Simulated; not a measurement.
Records of electronic-structure calculations.

```xyz
16
Lattice="-4.001 4.001 4.001 4.001 -4.001 4.001 4.001 4.001 -4.001" Properties=species:S:1:pos:R:3 pbc="T T T" subject="MnAl15 (Mn on 6 % of the Al sites, one arrangement): core-level shifts" method="DFT, PBE, plane-wave PAW, default files, scalar-relativistic" program="unnamed code" settings_of_one_run="cutoff 420 eV, 6×6×6 k-mesh, Fermi-Dirac occupations, smearing width 0.08 eV, collinear spin, photon energies (21.2, 100, 1486.7, 9251.7) eV, gaussian fwhm 0.35 eV, lorentzian fwhm at zero 0.1 eV, sample temperature 20 K, light unpolarised, analyser angle 45 deg from the beam (unpolarised) or the polarisation (linear), emission gaussian fwhm 0.2 eV, DOS method Gaussian, paw, PAW set soft 2, starting moments on Mn, summing to 4 μB" cost="3 runs, 12 min in all on 4 threads of Intel Xeon at 2.50GHz (Skylake/Cascade Lake), shared host (the runs of this entry)" notes="In doubt: the core-hole state may not be the lowest (in some of the runs), which bears on core levels. The run is spin-polarised, with a total moment of 2.80 μB a cell (absolute 3.63). The program’s warnings: moment headroom below auto." spread_of_the_al_level_over_the_listed_sites="0.00 eV" strongest_listed_peak_within_13_ev_of_the_zero_at_1486p7_ev="2.1 eV binding, mostly Mn 3d" strongest_listed_peak_within_13_ev_of_the_zero_at_21p2_ev="2.2 eV binding, mostly Mn 3d" mn_3d_centre_of_the_filled_part="-2.04 eV (5.9 states an atom)"
Al    3.976    1.976   -2.001
Al    3.976    0.000   -0.025
Al    4.026   -2.026    2.001
Al    2.001    4.001   -2.001
Al    0.025    0.000   -0.025
Al    2.001    1.976   -0.025
Al    2.001    0.000    2.001
Al    4.026    2.026    2.001
Al    2.001   -1.976    4.026
Al   -0.025    4.001    0.025
Al   -0.025    2.026    2.001
Al    2.001    4.001    2.001
Al    0.025    0.000    4.026
Al    2.001    1.976    4.026
Mn   -2.001    4.001    2.001
Al   -2.001    2.026    3.976
```

[Logs are printed without paths, hosts, clocks, repeated set-up lines and the standing remarks that a program may print on its own settings, such as how far it seeks lower states.]

[Hosts, paths, dates, database ids (printed as entryN), source tags and the programs' standing remarks are cut or masked in the printed files.]

[Maps of the electrostatic potential energy from the program leave out the sawtooth potential of an applied field or a dipole correction, so their vacuum need not be flat; work functions include it.]
